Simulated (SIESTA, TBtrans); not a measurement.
# Transport through 13 atomic layers of Si(001), Si-terminated, between Fe(100) leads (relaxed at zero bias, lead layers held), part 3 of 3

A study of how the conductance of 13 atomic layers of Si(001), Si-terminated, between Fe(100) leads (relaxed at zero bias, lead layers held) changes with the level of theory. The current runs along the third cell vector; the first and last atoms are layers of the leads.

SIESTA 5.4.2 and TBtrans 5.4.2; PBE, numerical atomic orbitals (DZP), PseudoDojo norm-conserving files converted to PSML; other levels are named step by step (the session's first sound run).

So far, conductance (G₀): step 5 (T(E) at 0 V, case PBE, DZP, periodic) 0.0262.

### 6. Self-consistent junction, 0 V, case basis SZP

This step: PBE, numerical atomic orbitals (SZP), PseudoDojo norm-conserving files converted to PSML; periodic run of the junction (SIESTA 5.4.2).

Changed here: basis SZP. A smaller basis is cheaper as a rule and a larger one more complete; the conductance shows what that is worth. The electrode was run again at this level first.

The input, DEV.fdf:

```
SystemLabel DEV
NumberOfAtoms 47
NumberOfSpecies 2
%block ChemicalSpeciesLabel
  1 26 Fe
  2 14 Si
%endblock ChemicalSpeciesLabel
LatticeConstant 1.0 Ang
%block LatticeVectors
  4.002224 0.000000 0.000000
  0.000000 4.002224 0.000000
  0.000000 0.000000 41.567281
%endblock LatticeVectors
AtomicCoordinatesFormat Ang
%block AtomicCoordinatesAndAtomicSpecies
  0.000000 0.000000 0.707500 1
  2.001112 2.001112 0.707500 1
  2.001112 0.000000 2.122500 1
  0.000000 2.001112 2.122500 1
  0.000000 0.000000 3.537500 1
  2.001112 2.001112 3.537500 1
  2.001112 0.000000 4.952500 1
  0.000000 2.001112 4.952500 1
  0.000000 0.000000 6.367500 1
  2.001112 2.001112 6.367500 1
  2.001112 0.000000 7.782500 1
  0.000000 2.001112 7.782500 1
  -0.000000 -0.000000 9.237310 1
  2.001112 2.001112 9.236969 1
  2.001112 -0.000000 10.719621 1
  -0.000000 2.001112 10.641091 1
  0.000000 -0.000000 11.956642 2
  2.001112 0.000000 13.356126 2
  2.001112 2.001112 14.702512 2
  -0.000000 2.001112 16.061775 2
  0.000000 -0.000000 17.408567 2
  2.001112 0.000000 18.746378 2
  2.001112 2.001112 20.076193 2
  -0.000000 2.001112 21.406037 2
  0.000000 0.000000 22.743944 2
  2.001112 0.000000 24.090877 2
  2.001112 2.001112 25.450343 2
  -0.000000 2.001112 26.795830 2
  0.000000 -0.000000 28.195574 2
  2.001112 0.000000 29.511040 1
  -0.000000 2.001112 29.421790 1
  0.000000 0.000000 30.901821 1
  2.001112 2.001112 30.910345 1
  2.001112 0.000000 32.335502 1
  0.000000 2.001112 32.349744 1
  0.000000 0.000000 33.784781 1
  2.001112 2.001112 33.784781 1
  2.001112 0.000000 35.199781 1
  0.000000 2.001112 35.199781 1
  0.000000 0.000000 36.614781 1
  2.001112 2.001112 36.614781 1
  2.001112 0.000000 38.029781 1
  0.000000 2.001112 38.029781 1
  0.000000 0.000000 39.444781 1
  2.001112 2.001112 39.444781 1
  2.001112 0.000000 40.859781 1
  0.000000 2.001112 40.859781 1
%endblock AtomicCoordinatesAndAtomicSpecies
%block DM.InitSpin
  1 2.50
  2 2.50
  3 2.50
  4 2.50
  5 2.50
  6 2.50
  7 2.50
  8 2.50
  9 2.50
  10 2.50
  11 2.50
  12 2.50
  13 2.50
  14 2.50
  15 2.50
  16 2.50
  30 2.50
  31 2.50
  32 2.50
  33 2.50
  34 2.50
  35 2.50
  36 2.50
  37 2.50
  38 2.50
  39 2.50
  40 2.50
  41 2.50
  42 2.50
  43 2.50
  44 2.50
  45 2.50
  46 2.50
  47 2.50
%endblock DM.InitSpin
XC.Functional GGA
XC.Authors PBE
PAO.BasisSize SZP
PAO.EnergyShift 0.01 Ry
PAO.SplitNorm 0.15
Mesh.Cutoff 300 Ry
ElectronicTemperature 300 K
Spin polarized
MaxSCFIterations 200
SCF.MustConverge true
SCF.DM.Tolerance 0.0001
SCF.H.Tolerance 0.001 eV
SCF.Mixer.Method Pulay
SCF.Mixer.Weight 0.05
SCF.Mixer.History 10
WriteMullikenPop 1
%block kgrid.MonkhorstPack
  6 0 0 0.0
  0 6 0 0.0
  0 0 2 0.0
%endblock kgrid.MonkhorstPack
%block TS.Elecs
  Left
  Right
%endblock TS.Elecs
%block TS.Elec.Left
  HS ELEC.TSHS
  DM-init bulk
  chemical-potential Left
  semi-inf-direction -A3
  electrode-position 1
  bulk true
  Eta 0.0001 eV
  Out-of-core true
  tbt.Out-of-core false
%endblock TS.Elec.Left
%block TS.Elec.Right
  HS ELEC.TSHS
  DM-init bulk
  chemical-potential Right
  semi-inf-direction +A3
  electrode-position end -1
  bulk true
  Eta 0.0001 eV
  Out-of-core true
  tbt.Out-of-core false
%endblock TS.Elec.Right
%block TS.ChemPots
  Left
  Right
%endblock TS.ChemPots
%block TS.ChemPot.Left
  mu V/2
  contour.eq
    begin
      C-Left
      T-Left
    end
%endblock TS.ChemPot.Left
%block TS.Contour.C-Left
  part circle
  from -110.0 eV + V/2 to -10 kT + V/2
  points 40
  method g-legendre
%endblock TS.Contour.C-Left
%block TS.Contour.T-Left
  part tail
  from prev to inf
  points 10
  method g-fermi
%endblock TS.Contour.T-Left
%block TS.ChemPot.Right
  mu -V/2
  contour.eq
    begin
      C-Right
      T-Right
    end
%endblock TS.ChemPot.Right
%block TS.Contour.C-Right
  part circle
  from -110.0 eV - V/2 to -10 kT - V/2
  points 40
  method g-legendre
%endblock TS.Contour.C-Right
%block TS.Contour.T-Right
  part tail
  from prev to inf
  points 10
  method g-fermi
%endblock TS.Contour.T-Right
TS.Elecs.Neglect.Principal true
TS.Contours.Eq.Pole 2.5 eV
%block TS.Contours.nEq
  neq
%endblock TS.Contours.nEq
%block TS.Contour.nEq.neq
  part line
  from -|V|/2 - 5 kT to |V|/2 + 5 kT
  delta 0.02 eV
  method mid-rule
%endblock TS.Contour.nEq.neq
Diag.ParallelOverK true
SaveElectrostaticPotential true
DM.UseSaveDM true
SolutionMethod diagon
TS.HS.Save true
```

Started as:

```sh
OMP_NUM_THREADS=1 mpirun -n 8 siesta DEV.fdf > szp.scf0.out
```

Elapsed: 23 min, on 8 MPI ranks of AMD EPYC 7R43, shared host; peak memory 2.5 GiB.

Numbers from this step:

| Item | Value |
| --- | --- |
| free energy | -117398.9813 eV |
| Fermi energy | -4.278 eV |
| orbitals | 559 |

Mulliken moment by element, in μB:

| element | atoms | mean | spread (r.m.s.) | least | largest |
| --- | --- | --- | --- | --- | --- |
| Fe | 34 | 2.19 | 0.11 | 2.09 | 2.48 |
| Si | 13 | -0.03 | 0.08 | -0.23 | 0.02 |

The atoms farthest from the mean of their element:

```
atom        x, y, z (Å)  Mulliken moment (μB)
Fe16  0.00, 2.00, 10.64                  2.48
Fe13   0.00, 0.00, 9.24                  2.46
Fe30  2.00, 0.00, 29.51                  2.46
Fe32  0.00, 0.00, 30.90                  2.43
Si29  0.00, 0.00, 28.20                 -0.23
Si17  0.00, 0.00, 11.96                 -0.22
Fe39  0.00, 2.00, 35.20                  2.09
Fe10   2.00, 2.00, 6.37                  2.09
```

The largest force on an atom between the electrode layers is 0.54 eV/Å.

### 7. T(E) at 0 V, case basis SZP

This step: PBE, numerical atomic orbitals (SZP), PseudoDojo norm-conserving files converted to PSML; Hamiltonian of the periodic cell between leads' self-energies (TBtrans 5.4.2).

The input, TBT.fdf:

```
TS.Voltage 0 eV
TBT.HS DEV.TSHS
%block TBT.k
  8 0 0 0.0
  0 8 0 0.0
  0 0 1 0.0
%endblock TBT.k
%block TBT.Contour.line
  from -1.02 eV to 1.02 eV
  delta 0.04 eV
  method mid-rule
%endblock TBT.Contour.line
TBT.T.Bulk true
TBT.DOS.Gf true
TBT.T.Eig 3
TBT.Elecs.Eta 0.0001 eV
%include DEV.fdf
```

Started as:

```sh
OMP_NUM_THREADS=1 mpirun -n 8 tbtrans TBT.fdf > szp.tbt0.out
```

It took 5.9 min on 8 MPI ranks; peak memory 0.58 GiB.

Numbers from this step:

| Property | Result |
| --- | --- |
| transmission of spin up | 0.008725 |
| transmission of spin down | 0.01657 |
| open channels, spin up | 4.306 |
| open channels, spin down | 1.467 |
| conductance | 0.01871 G₀ |
| conductance per area | 9.05e12 S/m² |

Each spin. The transmission by energy, zero at the Fermi level:

```csv
energy (eV),up,down
-1.000,0.121,0.143
-0.920,0.241,0.126
-0.800,0.166,0.137
-0.720,0.133,0.129
-0.600,0.0811,0.0338
-0.520,0.0480,0.0147
-0.440,0.0306,0.0132
-0.320,0.0217,0.00542
-0.240,0.0189,0.00344
-0.160,0.0232,0.00868
-0.040,0.0101,0.0774
0.000,0.00873,0.0166
0.040,0.00840,0.00801
0.160,0.0267,0.0112
0.240,0.00326,0.00132
0.320,0.00436,0.00406
0.440,0.00969,0.00291
0.520,0.0112,0.00773
0.560,0.0485,0.0151
0.600,0.0195,0.0492
0.720,0.0233,0.0292
0.800,0.0458,0.0349
0.920,0.0828,0.0425
1.000,0.0736,0.0994
```

The conductance is 0.0187 G0, 28 % under that of the case PBE, DZP, periodic. That is a thermal mean; T at the Fermi level itself gives 0.0126 G0, and T(E) is not smooth near it. Per area that is a resistance of 0.110 Ω µm².

### 8. Levels compared

This step: transmission of one junction over levels of basis, functional and code, with cost (SIESTA post-processed).

The levels are set side by side. They share one geometry, unless a row names other leads, so they differ by the settings that each row names.

Times from shared hosts. Ladder, by row:

```csv
level,program,"T at E_F, sum over listed spins",conductance (G0),r.m.s. of T(E) from the first row,"core-minutes, all zero-bias steps"
"PBE, DZP, periodic",TBtrans,0.08704,0.02617,0,480.1
basis SZP,TBtrans,0.02529,0.01871,0.04257,239.1
```

1e-10 stands for smaller values and for energies where a level's lead has no channel. The transmission by energy, zero at the Fermi level:

| energy (eV) | PBE, DZP, periodic | basis SZP |
| --- | --- | --- |
| -1.000 | 0.297 | 0.264 |
| -0.920 | 0.432 | 0.368 |
| -0.800 | 0.364 | 0.304 |
| -0.720 | 0.329 | 0.262 |
| -0.600 | 0.182 | 0.115 |
| -0.520 | 0.111 | 0.0627 |
| -0.440 | 0.0788 | 0.0438 |
| -0.320 | 0.0465 | 0.0271 |
| -0.240 | 0.0388 | 0.0224 |
| -0.160 | 0.0231 | 0.0319 |
| -0.040 | 0.0687 | 0.0875 |
| 0.000 | 0.0870 | 0.0253 |
| 0.040 | 0.0211 | 0.0164 |
| 0.160 | 0.0303 | 0.0379 |
| 0.240 | 0.0343 | 0.00458 |
| 0.320 | 0.0150 | 0.00842 |
| 0.440 | 0.0149 | 0.0126 |
| 0.520 | 0.0746 | 0.0189 |
| 0.600 | 0.0652 | 0.0687 |
| 0.720 | 0.0555 | 0.0525 |
| 0.800 | 0.124 | 0.0807 |
| 0.920 | 0.136 | 0.125 |
| 1.000 | 0.175 | 0.173 |

### 9. Summary of results

| Property | Result |
| --- | --- |
| conductance, PBE, DZP, periodic | 0.0262 G₀ |
| conductance, basis SZP | 0.0187 G₀ |
| largest force component left on a free atom in the relaxation shown, at its settings | 0.0903 eV/Å |

**Reading.** The conductance is 0.0262 G0 by PBE, DZP, periodic and spans 0.0187 (basis SZP) to 0.0262 G0 (PBE, DZP, periodic) over the 2 levels of the ladder counted here; side tests aren't counted. So the choice matters moderately. In the case PBE, DZP, periodic the junction passes 0.88 % of what the lead's channels allow. A band edge or a sharp feature lies within a few thermal energies of the Fermi level, so the conductance differs from T(E_F), and it and the thermopower move with small shifts of the levels. Its spin polarisation (up − down)/(up + down) at the Fermi level is -73 %, and it runs from -73 to 11 % within 0.08 eV. Among rungs that give a conductance the cost spans 239 to 480 core-minutes on shared hosts, where costs within about 30 % count as alike and the number of cycles enters too; no other level comes within 10 % of the conductance by PBE, DZP, periodic. In the case basis SZP T(E), summed over spins, doesn't run one way near the Fermi level; it lies from 0.011 to 0.088 within 0.08 eV. The transverse mesh and the energy step were not refined, so the conductance is not shown to be converged. The join to the bulk electrodes is poor in 1 of the transmission runs shown, as the density of states beside them shows, so differences of a few per cent between cases aren't significant. The barrier is strained to the lead's lattice, with one termination and registry; semilocal functionals give it too small a gap. Of the session's 8 records, 1 is not shown: repeated electrode runs and relaxations, cycles of the same form as earlier ones, some side tests of settings, or summaries that rest on unsound runs.

[Logs are printed without paths, hosts, clocks, repeated set-up lines and the standing remarks that a program may print on its own settings, such as how far it seeks lower states.]

[Hosts, paths, dates, database ids (printed as entryN), source tags and the programs' standing remarks are cut or masked in the printed files.]
